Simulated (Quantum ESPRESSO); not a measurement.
# ZrO2, fluorite: band edges under a change of volume

How fast do the gaps move when the cell is scaled evenly? The symmetry of the cell is held, so distortions that would lower it, which this phase may prefer, aren't tested.

Calculated with Quantum ESPRESSO 7.5, PBEsol, PseudoDojo 0.4.1 norm-conserving potentials, cutoff 1170 eV, Fermi–Dirac smearing 0.02 eV, k-mesh 9×9×9, no spin polarisation, no spin-orbit coupling in one row; meshes follow the cell at fixed spacing.

Reference cell, relaxed at zero pressure with PBEsol (Fm-3m): a = 3.5793 Å, b = 3.5793 Å, c = 3.5793 Å, α = 60.00°, β = 60.00°, γ = 60.00°.

```
atom       x       y       z
  Zr  0.0000  0.0000  0.0000
   O  0.2500  0.2500  0.2500
   O  0.7500  0.7500  0.7500
```

Levels are read on the k-mesh and along lines from Γ to X = (0.5, 0, 0.5), L = (0.5, 0.5, 0.5), K = (0.375, 0.375, 0.75) and W = (0.5, 0.25, 0.75) in the reciprocal basis of this cell (the letters only name these points), and count from the highest filled level.

```
ln(V/V0)  gap (eV)  direct gap at Γ (eV)
 −0.0619     3.497                 4.067
 −0.0408     3.444                 4.005
 −0.0202     3.391                 3.944
  0.0000     3.338                 3.885
  0.0392     3.234                 3.766
  0.0583     3.182                 3.707
```

**Question.** Fit the direct gap at Γ and give it at ln(V/V0) = 0.0198, a row left out above.

A straight line through the 6 rows: the means are −0.004233 for ln(V/V0) and 3.8957 for the level, Σ(Δx)² = 0.01073 and ΣΔxΔy = −0.03212, so the slope is −0.03212/0.01073 = −2.9933 and the intercept 3.8957 − (−2.9933)(−0.004233) = 3.883.

The slope is the volume deformation potential of this gap, −2.99 eV, as a mean over the range. The line gives 3.824 eV. The run itself gives 3.825 eV, so the estimate misses by 0.001 eV, a rounding's worth.

The gap lies below the direct one at Γ in every row. Semilocal functionals give gaps that are too small, and the error differs from valley to valley, so the order of close valleys can be wrong too.

Measured cost of this study's runs, whether or not they are used above (Quantum ESPRESSO's pw.x, PBEsol, ZrO2, 3 atoms, cutoff 1170.1 eV), all on 4 MPI ranks of Intel Xeon Platinum 8581C at 2.10GHz (Emerald Rapids), shared host:

| run | k-mesh | runs | wall time |
| --- | --- | --- | --- |
| cell relaxation | 9×9×9 | 1 | 12 s |
| relaxation of atoms and bands at fixed density | 9×9×9 | 4 | 10 to 14 s each |
| relaxation of atoms and bands at fixed density | 10×10×10 | 3 | 12 to 14 s each |

[Logs are printed without paths, hosts, clocks, repeated set-up lines and the standing remarks that a program may print on its own settings, such as how far it seeks lower states.]
